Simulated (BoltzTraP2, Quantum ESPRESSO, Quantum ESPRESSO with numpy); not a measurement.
# YSb (invented, zincblende type): deformation potentials from strained cells, part 3 of 3

What does a small strain do to the gap and valleys of YSb (invented, zincblende type)? The cell was relaxed beforehand at this level; its volume lies 25.5 % under that of the starting entry.

Quantum ESPRESSO 7.5; DFT PBE, scalar-relativistic, plane waves, SSSP efficiency pseudopotentials.

So far. Step 10 (Ground state of the strained cell: along z, -1 %): The run ends at a pressure of 0.26 GPa.

**15. Strained cell: shear along [111], -1 %**

bands.in reads:

```
&CONTROL
  verbosity = 'high'
  calculation   = 'bands'
  prefix        = 'x'
  outdir        = './tmp'
  pseudo_dir    = './pseudo'
/
&SYSTEM
  nbnd = 20
  ibrav       = 0
  nat         = 2
  ntyp        = 2
  ecutwfc     = 45.0
  ecutrho     = 360.0
  occupations = 'fixed'
/
&ELECTRONS
  diago_full_acc = .true.
  diago_thr_init = 1.0d-9
  conv_thr         = 1.0d-10
  mixing_beta      = 0.7
  electron_maxstep = 100
/
ATOMIC_SPECIES
 Y      88.9058  Y.upf
 Sb    121.7600  Sb.upf
CELL_PARAMETERS angstrom
    -0.069495314    3.440018025    3.440018025
     3.440018025   -0.069495314    3.440018025
     3.440018025    3.440018025   -0.069495314
ATOMIC_POSITIONS crystal
 Y     -0.002360070  -0.002360070  -0.002360070
 Sb     0.252360070   0.252360070   0.252360070
K_POINTS crystal
 6
   0.000000000  0.500000000  0.500000000 1
   0.500000000  0.000000000  0.500000000 1
   0.500000000  0.500000000  0.000000000 1
   0.000000000  0.500000000  0.500000000 1
   0.500000000  0.000000000  0.500000000 1
   0.500000000  0.500000000  0.000000000 1
```

The run is started by

```bash
> OMP_NUM_THREADS=1 mpirun -n 4 pw.x -nk 4 -in bands.in > bands.out
```

The log of the run:

```text
[banner, memory and clock lines left out]
Program PWSCF v.7.5

     Atomic positions and unit cell read from directory:
     ./tmp/x.save/

     Message from routine setup:
     using ibrav=0 with symmetry is DISCOURAGED, use correct ibrav instead

     G-vector sticks info

     bravais-lattice index     =            0
     lattice parameter (alat)  =       9.1943  a.u.
     unit-cell volume          =     566.0724 (a.u.)^3
     number of atoms/cell      =            2
     number of atomic types    =            2
     number of electrons       =        26.00
[...]
8.7547   8.7876  12.0994  12.7969

          k = 0.0071 0.0071 0.7002 (  2884 PWs)   bands (ev):

[...]
8.7547   8.7876  12.0994  12.7969

          k = 0.7002 0.0071 0.0071 (  2884 PWs)   bands (ev):

[...]
8.7547   8.7876  12.0994  12.7969

     [... levels at further points cut ...]
          k = 0.0071 0.0071 0.7002 (  2884 PWs)   bands (ev):

   -37.1466 -21.4785 -21.4781 -21.4736 -21.4594 -21.4578 -17.1414 -17.1155
   -17.1147  -1.9335   3.4317   5.1973   5.3054   6.7225   7.9041   8.6024
     8.7547   8.7876  12.0994  12.7969

     XML data file, pseudopotentials, collected wavefunctions
```

The job ended after 2.2 s (4 MPI ranks of Arm Neoverse V1, shared host; peak memory 0.25 GiB).

From the highest filled level of the list; bands 1 to 13 are filled. Levels at the listed points:

```
 k1   k2   k3  band 11 (eV)  band 12 (eV)  band 13 (eV)  band 14 (eV)  band 15 (eV)  band 16 (eV)
  0  0.5  0.5        -1.874       -0.1081             0         1.417         2.599         3.297
0.5    0  0.5        -1.874       -0.1081             0         1.417         2.599         3.297
0.5  0.5    0        -1.874       -0.1081             0         1.417         2.599         3.297
  0  0.5  0.5        -1.874       -0.1081             0         1.417         2.599         3.297
0.5    0  0.5        -1.874       -0.1081             0         1.417         2.599         3.297
0.5  0.5    0        -1.874       -0.1081             0         1.417         2.599         3.297
```

**16. Deformation potentials**

Levels of different cells share no zero. Differences between bands need none; single edges are taken against the potential at the nuclei and a deep semicore band.

This step: DFT PBE, scalar-relativistic, plane waves, SSSP efficiency pseudopotentials (Quantum ESPRESSO with numpy post-processing).

This step gave:

| Item | Value |
| --- | --- |
| bulk modulus | 37.5 GPa |
| conduction volume potential | 4.059 eV, from the deepest semicore band |
| valence volume potential | 3.09 eV, from the deepest semicore band |
| C11 | 40.2 GPa |
| C12 | 36 GPa |
| C44 | 5.9 GPa |
| Ξu of the X valleys | -2.037 eV, Herring-Vogt Xi_u of that conduction valley |
| effective acoustic potentials | 4.49 eV, electrons, as the scattering model takes them: the volume part, with a shear part where a uniaxial potential or b and d were obtained; below cubic symmetry the r.m.s. over the strain directions that were run, each counted once |
| volume deformation potential of the gap | 0.969 eV, dE_gap/dlnV |
| pressure coefficient of the gap | -25.8 meV/GPa |

Central differences at +-0.01; hydro per unit volume strain; trig: xy = yz = xz; mean over a degenerate set; potential at the nuclei: smooth potential under a Gaussian of 0.2 Å, mean over atoms; neither reference gives absolute potentials. Deformation, by row:

```
strain        band  point  kx (Å⁻¹)  ky (Å⁻¹)  kz (Å⁻¹)  dE/d(strain), from the electrostatic potential at the nuclei (eV)  the same from the deepest semicore band (eV)  lowest branch less the mean (eV)  highest branch less the mean (eV)
 hydro  conduction      X    -0.904         0         0                                                              2.827                                         4.059                                 -                                  -
 hydro     valence      X    -0.904         0         0                                                              1.858                                          3.09                                 0                                  0
    zz  conduction      X    -0.904         0         0                                                              3.508                                         4.737                                 -                                  -
    zz  conduction      X         0         0    -0.904                                                              1.471                                           2.7                                 -                                  -
    zz     valence      X    -0.904         0         0                                                               0.73                                         1.959                            -0.734                              0.734
    zz     valence      X         0         0    -0.904                                                              4.121                                          5.35                                 0                                  0
  trig  conduction      X    -0.904         0         0                                                             -0.033                                        -0.037                                 -                                  -
  trig     valence      X    -0.904         0         0                                                              0.017                                         0.013                             -5.56                               5.56
```

One per cent more volume, by uniform scaling, moves the gap of 1.47 eV by +10 meV.

**17. What came out**

```json
{
  "bulk modulus": "37.5 GPa",
  "conduction volume potential": "4.059 eV, from the deepest semicore band",
  "valence volume potential": "3.09 eV, from the deepest semicore band",
  "C11": "40.2 GPa",
  "C12": "36 GPa",
  "C44": "5.9 GPa",
  "Ξu of the X valleys": "-2.037 eV, Herring-Vogt Xi_u of that conduction valley",
  "effective acoustic potentials": "4.49 eV, electrons, as the scattering model takes them: the volume part, with a shear part where a uniaxial potential or b and d were obtained; below cubic symmetry the r.m.s. over the strain directions that were run, each counted once",
  "volume deformation potential of the gap": "0.969 eV, dE_gap/dlnV",
  "pressure coefficient of the gap": "-25.8 meV/GPa"
}
```

The gap changes by 0.97 eV per unit of uniform volume strain, and by -26 meV per GPa of hydrostatic pressure. Uniform shrinking of the cell narrows the gap. A stretch along a cube axis splits the equivalent conduction valleys, which repopulates them and changes the conductivity mass. Differences between bands need no reference. Shifts of a single edge depend on the reference, and neither one used here is absolute. Spin–orbit coupling is left out, which can shift and split bands of the heavier elements. The structure was built on a prototype and is not known to exist; its stability against other structures was not tested.

[Launcher and loader lines and one remark on files are left out of these logs.]

[Logs are printed without paths, hosts, clocks, repeated set-up lines and the standing remarks that a program may print on its own settings, such as how far it seeks lower states.]

[Hosts, paths, dates, database ids (printed as entryN), source tags and the programs' standing remarks are cut or masked in the printed files.]
